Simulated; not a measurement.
Entries from a set of simulations; values are calculated unless marked as measured.

### How much does Y in Cu(111), 2x2 scatter?

The cell holds 44 atoms: 43 Cu and 1 Y. Cell: a = 5.112 Å, b = 5.112 Å, c = 23.005 Å, α = 86.8°, β = 93.2°, γ = 120.0°. It derives from Cu. Regions: lead, 24 atoms (24 Cu); scattering region, 20 atoms (19 Cu and 1 Y). The structure is stacked along c, and the current runs across the ab planes.

- method: plane-wave DFT, PBE, PAW files; ballistic transport by layer matching (Landauer), zero bias; PAW set soft_1 (and 1 further level or step)
- program: unnamed code
- settings of one run: cutoff 420 eV, 5×5×1 k-mesh, Fermi-Dirac occupations, smearing width 0.1 eV, face Cu(111), defect Y, site substitutional, lateral cell 2x2, PAW set soft 1
- cost: 1 run, 9.8 min in all on 4 threads of Arm Neoverse N1, shared host (the runs of this entry)
- share of channels that pass, rigid: 0.635
- area resistance, rigid: 0.535 fΩ m²
- resistivity per at.% from the area resistance, times 3/4, rigid: 7.69 µΩ cm

The plane of defects adds 0.53 fΩ m². Scaled to one atomic per cent that is 10 µΩ cm as it stands and 7.7 with the factor 3/4 for isotropic scattering on a spherical Fermi surface; with the reflection in place of the resistance taken as linear in the density it would be 4.9. These are rough estimates of the dilute value, not bounds. One Y in each 2x2 cell reflects 37 % of the lead's channels.

[Hosts, paths, dates, database ids (printed as entryN), source tags and the programs' standing remarks are cut or masked in the printed files.]
